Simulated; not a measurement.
## The 1T-PdS2 bilayer (AA) between two gates

Aim: screening and gap of the neutral 1T-PdS2 bilayer (AA) between oppositely charged gates.

Program: an electronic-structure code. Level of theory: plane-wave DFT, r2SCAN-D4, built-in PAW. Results are calculated unless marked as measured.

## (1) Set-up

The cell holds 6 atoms: 4 S and 2 Pd. Cell: a = 3.550 Å, b = 3.550 Å, c = 45.757 Å, α = 90.0°, β = 90.0°, γ = 120.0°. Regions: layer 1: 1T-PdS2, 3 atoms (2 S and 1 Pd); layer 2: 1T-PdS2, 3 atoms (2 S and 1 Pd). Vacuum lies along c.

## (2) Relaxation

The starting cell is a guess, so the in-plane lattice and the atoms are relaxed first, with the slab cut off from its images along the normal.

File input.yaml:

```yaml
crystal:
  lattice:
    - [3.55, 0.0, 0.0]
    - [-1.775, 3.0743901834, 0.0]
    - [0.0, 0.0, 45.7565264467]
  atoms:
    - { symbol: S, position: [0.6666666667, 0.3333333333, 0.4196122715] }
    - { symbol: Pd, position: [0.0, 0.0, 0.4434150314] }
    - { symbol: S, position: [0.3333333333, 0.6666666667, 0.4672177913] }
    - { symbol: S, position: [0.6666666667, 0.3333333333, 0.5327822087] }
    - { symbol: Pd, position: [0.0, 0.0, 0.5565849686] }
    - { symbol: S, position: [0.3333333333, 0.6666666667, 0.5803877285] }
  periodic: [true, true, false]
kpoints:
  mp_grid: { grid: [12, 12, 1] }
hamiltonian:
  xc: r2scan
  dispersion: d4
scf:
  occupations: { method: fermi_dirac, width: 0.05 }
  convergence: { dr2_threshold: 1.0e-09 }
relax:
  f_tol: 0.004
  max_steps: 90
  cell: {}
output:
  write_potential: true
  write_density: true
  volumetric_format: npy
```

The run is started by

```
$ dft run input.yaml --threads 4 --pin off --max-ram 12288MiB --backend cpu --events-out ev --progress --plain --runs-dir out
```

Numbers of over 12 decimals in the logs are rounded to 6 here.

Log:

```text
Warning: relax.cell: scf.convergence.dr2_threshold = 1e-9 eV is looser than the 1.99170778742e-10 eV advised for a relaxation that steers and ends on the stress (1e-10 eV for each atom of the cell: 6, times the square of relax.cell.stress_2d_tol = 0.05 N/m over 17.4 Å (the atoms' height at the walk's start and 5 Å past either face), 2.881e-2 GPa, over a crystal's default 0.05). What an SCF threshold leaves in a stress goes as its square root, and in the free energy as the threshold itself, and one threshold admits the most on a small cell: [figures from the program's tests cut] Set scf.convergence.dr2_threshold to 1.99170778742e-10 eV or tighter. [rest of the remark cut]
Engine: dft, aarch64-unknown-linux-gnu
Pseudopotentials: kind: paw
Pseudopotential: S, paw, valence charge 6, recommended cutoff 500 eV (meta_gga), S.paw
Pseudopotential: Pd, paw, valence charge 18, recommended cutoff 500 eV (meta_gga), Pd.paw
Functional definition: r2SCAN
  parameter k0 = 0.174
  parameter k1 = 0.065
  parameter a1 = 4.9479
  exchange = r2scan_x(k0 = k0, k1 = k1, a1 = a1)
  correlation = r2scan_c
Crystal: 6 atoms, lattice volume = 499.391 Å³
Basis set: ecut = 500 eV, 12803 PW (Γ), exchange–correlation on 108×108×1440 points (64 copies of the dense FFT grid, shifted against one another)
Bands: 36, of which v1, the nominal top of the filled ones, is band 30 counted from 1 (29 counted from 0)
Symmetry: 12 space group operations
Space group: P-3m1 (ITA 164), of the structure as read, at distance tolerance 7.9e-5 Å
k-points: 19 of 144
Non-local potential: S, projectors of the file, l = 0: 2, l = 1: 2, l = 2: 2
Non-local potential: Pd, projectors of the file, l = 0: 2, l = 1: 2, l = 2: 2, l = 3: 1
PAW form: soft (Blöchl's): semilocal exchange-correlation on the pseudo side does not see the compensation charge
PAW frozen core: S, regenerated for the run's functional (the file was generated under x = pbe(κ = 0.804, μ = 0.219515), c = pbe(β = 0.066725))
PAW frozen core: Pd, regenerated for the run's functional (the file was generated under x = pbe(κ = 0.804, μ = 0.219515), c = pbe(β = 0.066725))
PAW one-centre angular grid: S, 302 points (default); XC on 160 Gauss nodes
PAW one-centre angular grid: Pd, 590 points (default); XC on 160 Gauss nodes
Initial density: superposition of atomic densities (neutral atoms: chi_scale 0, normalization atom), corrected by the library's trained network
Initial wavefunctions: pseudopotential atomic-orbital guess
Functional: x = r2scan, c = r2scan; τ floored in thin density (d = 2e-4 eV/Å³)
SCF iter   1: F=—  HF=-17596.186483 eV  |F-HF|=—  |Δ(HF+E_count)|=         —  Δρ=4.37e-3  dr2=4.07e-2  dr2_τ=1.18e-1  ethr=1.77e-3  ⟨swp⟩=21.3  Hψ=6370  notcnv=0
preconditioner: auto → Resta (q_TF=auto, 1.917 Å⁻¹)  ε∞=2.5  [insulator: Δε(μ)=0.727 eV  Ē_g=9.054 eV  σ=0.050 eV  W_gap=1.00  n_scr=26 (ndim 8)  ℏωp=11.0 eV  f_vac=0.760  D(μ)=0.00/eV (n_scr^D=0)  ε∞_Penn≈2.5  vacuum switching on, ρ_ref=5.9e-3 e/Å³]
SCF iter   2: F=—  HF=-17596.258708 eV  |F-HF|=—  |Δ(HF+E_count)|=   7.22e-2  Δρ=2.61e-3  dr2=1.51e-2  dr2_τ=9.37e-4  ethr=6.78e-5  ⟨swp⟩=4.6  Hψ=1910  notcnv=0  defer=6
SCF iter   3: F=—  HF=-17596.261049 eV  |F-HF|=—  |Δ(HF+E_count)|=   2.34e-3  Δρ=1.37e-3  dr2=1.42e-2  dr2_τ=9.74e-4  ethr=2.51e-5  ⟨swp⟩=2.7  Hψ=1437  notcnv=0  defer=6
SCF iter   4: F=—  HF=-17596.259928 eV  |F-HF|=—  |Δ(HF+E_count)|=   1.12e-3  Δρ=2.81e-4  dr2=1.24e-3  dr2_τ=2.97e-5  ethr=2.37e-5  ⟨swp⟩=3.6  Hψ=1437  notcnv=0  defer=6
SCF iter   5: F=—  HF=-17596.259957 eV  |F-HF|=—  |Δ(HF+E_count)|=   2.96e-5  Δρ=1.80e-4  dr2=4.85e-4  dr2_τ=1.72e-5  ethr=2.07e-6  ⟨swp⟩=3.5  Hψ=1502  notcnv=0  defer=6
SCF iter   6: F=—  HF=-17596.259981 eV  |F-HF|=—  |Δ(HF+E_count)|=   2.36e-5  Δρ=8.87e-5  dr2=8.16e-5  dr2_τ=7.35e-7  ethr=8.08e-7  ⟨swp⟩=1.8  Hψ=864  notcnv=0  defer=6
SCF iter   7: F=—  HF=-17596.259994 eV  |F-HF|=—  |Δ(HF+E_count)|=   1.33e-5  Δρ=2.86e-5  dr2=4.11e-6  dr2_τ=8.78e-8  ethr=1.36e-7  ⟨swp⟩=3.2  Hψ=1298  notcnv=0  defer=6
SCF iter   8: F=—  HF=-17596.260066 eV  |F-HF|=—  |Δ(HF+E_count)|=   7.23e-5  Δρ=6.96e-6  dr2=5.57e-7  dr2_τ=4.42e-8  ethr=6.85e-9  ⟨swp⟩=3.4  Hψ=1648  notcnv=0  defer=6
SCF iter   9: F=—  HF=-17596.260067 eV  |F-HF|=—  |Δ(HF+E_count)|=   3.97e-7  Δρ=1.88e-6  dr2=5.88e-8  dr2_τ=1.97e-9  ethr=9.28e-10  ⟨swp⟩=2.7  Hψ=1318  notcnv=0  defer=6
SCF iter  10: F=—  HF=-17596.260067 eV  |F-HF|=—  |Δ(HF+E_count)|=   3.82e-8  Δρ=4.51e-7  dr2=1.88e-9  dr2_τ=1.23e-10  ethr=9.80e-11  ⟨swp⟩=3.0  Hψ=1429  notcnv=0  defer=6
SCF iter  11: F=-17596.260067 eV  HF=-17596.260067 eV  |F-HF|=1.25e-9  |Δ(HF+E_count)|=   1.79e-9  Δρ=1.21e-7  dr2=9.33e-11  dr2_τ=9.89e-12  ethr=1.67e-12  ⟨swp⟩=12.3  Hψ=5889  notcnv=0
SCF 1 converged in 11 iterations: F = -17596.260067 eV  dr2 = 9.33e-11
  greatest PAW one-centre occupation: 1.003 electrons in one spin orbital (limit 2), on the Pd atom at site 4 (counted from 0), in its partial waves of l = 0
relax step   1: F+E_penalty+E_count = -17596.26006687 eV  Δ(F+E_penalty+E_count) = +0.000e0 eV  max|allowed force component| = 1.813e0 eV/Å  Δτ_max = 0.0000 Å  P = +9.046 N/m  Ω = 499.391 Å³  fix = [c, alpha, beta]  reactions: c +0.000 N/m  (11 SCF iters, accepted)
Crystal: 6 atoms, lattice volume = 490.089 Å³
Basis set: ecut = 500 eV, 12431 PW (Γ), exchange–correlation on 108×108×1440 points (64 copies of the dense FFT grid, shifted against one another)
Initial density: handed on by an earlier stage of this run
Initial wavefunctions: those handed on with the density
iter 1 solved again at ethr=4.04e-4 eV; its pass at ethr=3.10e-3 eV (dr2=2.42e-1 eV) is discarded
SCF iter   1: F=—  HF=-17596.657105 eV  |F-HF|=—  |Δ(HF+E_count)|=         —  Δρ=7.59e-3  dr2=2.21e-1  dr2_τ=6.69e-1  ethr=4.04e-4  ⟨swp⟩=2.4  Hψ=5046  notcnv=0
preconditioner: auto → LDOS  [insulator: Δε(μ)=0.389 eV  Ē_g=8.602 eV  σ=0.050 eV  W_gap=0.96  n_scr=28 (ndim 8)  ℏωp=11.1 eV  f_vac=0.755  D(μ)=0.10/eV (n_scr^D=2)  ε∞_Penn≈2.7  β→1.0]
SCF iter   2: F=—  HF=-17596.913285 eV  |F-HF|=—  |Δ(HF+E_count)|=   2.56e-1  Δρ=7.13e-3  dr2=1.73e0  dr2_τ=2.53e-2  ethr=3.68e-4  ⟨swp⟩=6.8  Hψ=1900  notcnv=0  defer=3  recentre
preconditioner: auto → Resta (q_TF=auto, 1.923 Å⁻¹)  ε∞=2.6  [insulator: Δε(μ)=0.653 eV  Ē_g=8.709 eV  σ=0.050 eV  W_gap=1.00  n_scr=28 (ndim 8)  ℏωp=11.1 eV  f_vac=0.755  D(μ)=0.01/eV (n_scr^D=0)  ε∞_Penn≈2.6  vacuum switching on, ρ_ref=5.5e-3 e/Å³  β→0.5]
SCF iter   3: F=—  HF=-17596.772853 eV  |F-HF|=—  |Δ(HF+E_count)|=   1.40e-1  Δρ=3.74e-3  dr2=7.95e-2  dr2_τ=2.06e-3  ethr=3.68e-4  ⟨swp⟩=6.2  Hψ=1788  notcnv=0  defer=3
[...]
SCF iter  11: F=—  HF=-17596.776085 eV  |F-HF|=—  |Δ(HF+E_count)|=   7.08e-8  Δρ=9.43e-7  dr2=6.03e-9  dr2_τ=5.80e-10  ethr=2.20e-9  ⟨swp⟩=2.5  Hψ=1155  notcnv=0  defer=2
SCF iter  12: F=—  HF=-17596.776085 eV  |F-HF|=—  |Δ(HF+E_count)|=  2.55e-11  Δρ=5.28e-7  dr2=1.61e-9  dr2_τ=1.32e-10  ethr=1.00e-11  ⟨swp⟩=3.4  Hψ=1684  notcnv=0  defer=2
SCF iter  13: F=-17596.776085 eV  HF=-17596.776085 eV  |F-HF|=8.37e-11  |Δ(HF+E_count)|=   1.04e-9  Δρ=1.16e-7  dr2=7.39e-11  dr2_τ=9.20e-12  ethr=1.67e-12  ⟨swp⟩=11.1  Hψ=5396  notcnv=0
SCF 3 converged in 13 iterations: F = -17596.776085 eV  dr2 = 7.39e-11
relax step   3: F+E_penalty+E_count = -17596.77608479 eV  Δ(F+E_penalty+E_count) = -5.762e-4 eV  max|allowed force component| = 1.100e-2 eV/Å  Δτ_max = 0.0311 Å  P = -0.099 N/m  Ω = 490.750 Å³  energy of the carried Pulay correction = +1.073e-3 eV  fix = [c, alpha, beta]  reactions: c -0.000 N/m  (13 SCF iters, accepted)
[...]
relax step   4: F+E_penalty+E_count = -17596.77618395 eV  Δ(F+E_penalty+E_count) = -9.915e-5 eV  max|allowed force component| = 6.735e-3 eV/Å  Δτ_max = 0.0066 Å  P = -0.019 N/m  Ω = 490.456 Å³  energy of the carried Pulay correction = +1.110e-3 eV  fix = [c, alpha, beta]  reactions: c -0.000 N/m  (11 SCF iters, accepted)
[...]
relax step   5: F+E_penalty+E_count = -17596.77619382 eV  Δ(F+E_penalty+E_count) = -9.875e-6 eV  max|allowed force component| = 1.412e-3 eV/Å  Δτ_max = 0.0018 Å  P = +0.010 N/m  Ω = 490.408 Å³  energy of the carried Pulay correction = +1.116e-3 eV  fix = [c, alpha, beta]  reactions: c +0.000 N/m  (8 SCF iters, accepted)
Initial wavefunctions: pseudopotential atomic-orbital guess (no wavefunctions were taken with the density)
iter 1 solved again at ethr=2.48e-6 eV; its pass at ethr=3.10e-3 eV (dr2=1.49e-3 eV) is discarded
SCF iter   1: F=—  HF=-17596.775100 eV  |F-HF|=—  |Δ(HF+E_count)|=         —  Δρ=2.45e-5  dr2=4.05e-7  dr2_τ=3.12e-6  ethr=2.48e-6  ⟨swp⟩=4.4  Hψ=8340  notcnv=0
eigensolver tolerance schedule: the retry pair's looser diagonalisation over-reported the residual by 3674.94 of it (diagonalisation noise at an unbounded share of the residual, at the tolerance the schedule requests for it); recorded, not acted on — ethr = c·dr2/N_el stays at c = 1.0e-1
preconditioner: auto → Resta (q_TF=auto, 1.922 Å⁻¹)  ε∞=2.7  [insulator: Δε(μ)=0.558 eV  Ē_g=8.645 eV  σ=0.050 eV  W_gap=0.99  n_scr=26 (ndim 8)  ℏωp=11.1 eV  f_vac=0.755  D(μ)=0.02/eV (n_scr^D=0)  ε∞_Penn≈2.7  vacuum switching on, ρ_ref=5.4e-3 e/Å³]
SCF iter   2: F=—  HF=-17596.775163 eV  |F-HF|=—  |Δ(HF+E_count)|=   6.27e-5  Δρ=1.23e-5  dr2=9.24e-8  dr2_τ=9.34e-8  ethr=6.75e-10  ⟨swp⟩=5.6  Hψ=2656  notcnv=0
SCF iter   3: F=—  HF=-17596.775163 eV  |F-HF|=—  |Δ(HF+E_count)|=   2.02e-7  Δρ=4.37e-6  dr2=2.12e-7  dr2_τ=1.55e-8  ethr=1.54e-10  ⟨swp⟩=2.7  Hψ=1368  notcnv=0
SCF iter   4: F=—  HF=-17596.775163 eV  |F-HF|=—  |Δ(HF+E_count)|=   2.11e-8  Δρ=1.26e-6  dr2=2.29e-8  dr2_τ=2.74e-9  ethr=1.54e-10  ⟨swp⟩=3.3  Hψ=1282  notcnv=0
SCF iter   5: F=—  HF=-17596.775163 eV  |F-HF|=—  |Δ(HF+E_count)|=   1.06e-9  Δρ=1.03e-6  dr2=1.19e-8  dr2_τ=6.98e-10  ethr=3.82e-11  ⟨swp⟩=2.9  Hψ=1341  notcnv=0
SCF iter   6: F=—  HF=-17596.775163 eV  |F-HF|=—  |Δ(HF+E_count)|=  1.20e-10  Δρ=4.91e-7  dr2=1.50e-9  dr2_τ=8.21e-11  ethr=1.98e-11  ⟨swp⟩=1.5  Hψ=857  notcnv=0
SCF iter   7: F=-17596.775163 eV  HF=-17596.775163 eV  |F-HF|=6.55e-11  |Δ(HF+E_count)|=  6.15e-10  Δρ=1.37e-7  dr2=5.99e-11  dr2_τ=1.84e-11  ethr=1.67e-12  ⟨swp⟩=16.6  Hψ=5760  notcnv=0
SCF 6 converged in 7 iterations: F = -17596.775163 eV  dr2 = 5.99e-11
relax step   6: F+E_penalty+E_count = -17596.77516297 eV  Δ(F+E_penalty+E_count) = +1.031e-3 eV  max|allowed force component| = 1.466e-3 eV/Å  Δτ_max = 0.0000 Å  P = -0.000 N/m  Ω = 490.408 Å³  fix = [c, alpha, beta]  reactions: c -0.000 N/m  stress off target by 2.09e-4 N/m on what of the cell is left free  SCF on the basis re-selected at this cell (its energy is not comparable with the rows above)  (7 SCF iters)
basis re-selected at this cell: Δ(F+E_penalty+E_count) = +1.031e-3 eV, ΔP = -0.010 N/m vs the last step (what re-selecting the basis moved, of the pressure what is left beyond the Pulay correction that the steps carried, after the strain that the cell walked since its last selection, with what the two solves' SCF thresholds leave and, on support functions, any second-order correction that the steps lacked; it is no m [...]
WARN: The output density's exchange-correlation potential varies sharply where the density is thin. Do not read a vacuum level from v_tot or v_xc, or from such a field of the output density. On a cell that repeats whose density bears no net charge and no dipole along the vacuum's axis use v_es (v_loc + v_h of the components); under efield.dipole_correction with no amplitude use v_es + v_field, which holds any externa [...]
SCF converged after 7 iterations
Free energy (F): -17596.775163 eV
Harris-Foulkes:  -17596.775163 eV  (|F-HF|=6.55e-11)
Internal energy: -17596.774776 eV  (E = F + TS)
E sigma→0 (E₀):  -17596.774969 eV
Entropy (-TS):   -0.000387 eV (-0.065 meV/atom)
Fermi energy:    -5.694172 eV
--- Per-component energies (eV) ---
  E_band       = -1587.532942
  E_kinetic    = 1447.144485
  E_local      = -258663.527865  (includes V_loc(G=0)·N_el)
  E_nonlocal   = 544.072297
  E_hartree    = 128290.577498
  E_xc         = -685.187094
  E_vxc        = -840.717267  (∫ρ·V_xc dr)
  E_paw        = -9977.229135  (= ΣΔE_a)
  E_vpaw       = -708.045270  (= ΣTr[D̂ρ^β])
  E_aug_tail   = 0.000228  (compensation charges beyond the density's cutoff)
  E_vtau       = 52.384191  (kinetic-family band-sum trace: ∫τ·v_τ [+ j·A + Jᵃ·Aᵃ] dr)
  E_ewald      = 121449.386138
  E_disp       = -0.668088  (pairwise vdW)
  E_core_change = -1.343240  (= ΣΔE_core)
  E_smearing   = -0.000387  (= −TS)
  E_closure    = -0.000000  (closes the sum)
  Σ components = -17596.775163   (vs F -17596.775163, Δ=0.00e0)
--- Forces (eV/Å), atoms counted from 1 ---
  atom   1  S      0.00000000     0.00000000    -0.00143152
  atom   2  Pd    -0.00000000     0.00000000     0.00002342
  atom   3  S      0.00000000     0.00000000     0.00146594
  atom   4  S      0.00000000     0.00000000    -0.00146594
  atom   5  Pd     0.00000000     0.00000000    -0.00002342
  atom   6  S      0.00000000     0.00000000     0.00143152
  max |Σ_I F_I| component: 4.63e-18 eV/Å
--- 2D stress c σ (N/m, compression-positive) ---
       -0.000209       0.000000       0.000000
       -0.000000      -0.000209       0.000000
        0.000000       0.000000      -0.000000
  P = ½ c Tr σ = -0.0002 N/m
--- Band table (eV; the first three rows and the last of 19) ---
  k-point 0: bands = [... 26 lower, -6.7259, -6.5934, -6.5934, -6.1457, -4.0037, -4.0037, -3.7777, -3.7777, ... 2 higher]
  k-point 1: bands = [... 26 lower, -6.7402, -6.7380, -6.5968, -5.9835, -4.3474, -4.1399, -4.1052, -3.8560, ... 2 higher]
  k-point 2: bands = [... 26 lower, -6.8646, -6.8497, -6.6806, -6.1270, -4.9101, -4.7629, -4.2926, -4.0042, ... 2 higher]
  k-point 18: bands = [... 26 lower, -7.9784, -7.9784, -7.6330, -7.6330, -5.2193, -5.2193, -4.4996, -4.4996, ... 2 higher]
  the weakly bound empty levels are not read free of the cell's end (no_gap_told)
--- Relaxed structure (5 steps of the walk, 5 accepted, 1 SCFs on fresh bases) ---
  F+E_penalty+E_count = -17596.77516297 eV   max|allowed force component| = 1.466e-3 eV/Å   (the final SCF, on the basis selected at the relaxed cell)
  cell:  # Å, volume = 490.4085 Å³
    - [3.517930, 0, 0]
    - [-1.758965, 3.046616, 0]
    - [0, 0, 45.7565264467]
  atoms:
    - { symbol: S, position: [0.666667, 0.333333, 0.416337] }
    - { symbol: Pd, position: [-1.9826102224712366e-19, 0, 0.443831] }
    - { symbol: S, position: [0.333333, 0.666667, 0.470957] }
    - { symbol: S, position: [0.666667, 0.333333, 0.529043] }
    - { symbol: Pd, position: [1.982610222471233e-19, 0, 0.556169] }
    - { symbol: S, position: [0.333333, 0.666667, 0.583663] }
```

It took 2.7 min on 4 threads of Arm Neoverse N1, shared host; peak memory 2.1 GiB; 11 min of CPU time.

The steps of the relaxation:

| step | energy less that of the first step (eV) | largest force component (eV/Å) | volume (Å³) |
| --- | --- | --- | --- |
| 1 | 0.0000 | 1.8134 | 499.39 |
| 2 | -0.5154 | 0.0793 | 490.09 |
| 3 | -0.5160 | 0.0110 | 490.75 |
| 4 | -0.5161 | 0.0067 | 490.46 |
| 5 | -0.5161 | 0.0014 | 490.41 |
| 6* | -0.5151 | 0.0015 | 490.41 |

Relaxation steps marked * repeat the geometry before them on a plane-wave basis chosen anew for their cell, so energy and pressure can jump there.

Forces are held to the 12 operations that the run works with; a distortion that breaks them can't arise in this run.

| cell as run | before | after | change |
| --- | --- | --- | --- |
| a (Å) | 3.550 | 3.518 | -0.9 % |
| b (Å) | 3.550 | 3.518 | -0.9 % |

The atoms that moved most (Å, along periodic axes as changes of fractional coordinates times the final cell, across vacuum about the mean position):

| atom | dx | dy | dz | length |
| --- | --- | --- | --- | --- |
| S3 | 0.000 | 0.000 | 0.171 | 0.171 |
| S4 | 0.000 | 0.000 | -0.171 | 0.171 |
| S6 | 0.000 | 0.000 | 0.150 | 0.150 |
| S1 | 0.000 | 0.000 | -0.150 | 0.150 |
| Pd5 | 0.000 | 0.000 | -0.019 | 0.019 |
| Pd2 | 0.000 | 0.000 | 0.019 | 0.019 |

Final coordinates:

```xyz
6
Lattice="3.5179 0.0000 0.0000 -1.7590 3.0466 0.0000 0.0000 0.0000 45.7565" Properties=species:S:1:pos:R:3
S     1.7590    1.0155   19.0501
Pd    0.0000    0.0000   20.3082
S     0.0000    2.0311   21.5493
S     1.7590    1.0155   24.2072
Pd    0.0000    0.0000   25.4484
S     0.0000    2.0311   26.7064
```

This step gave:

```yaml
energy_at_zero_smearing: -17596.7750 eV
```

The lattice constant a goes from 3.550 to 3.518 Å.

(Part 1 of 3 ends here.)

[Logs are printed without paths, hosts, clocks, repeated set-up lines and the standing remarks that a program may print on its own settings, such as how far it seeks lower states.]

[Hosts, paths, dates, database ids (printed as entryN), source tags and the programs' standing remarks are cut or masked in the printed files.]

[Maps of the electrostatic potential energy from the program leave out the sawtooth potential of an applied field or a dipole correction, so their vacuum need not be flat; planar profiles and work functions include it.]
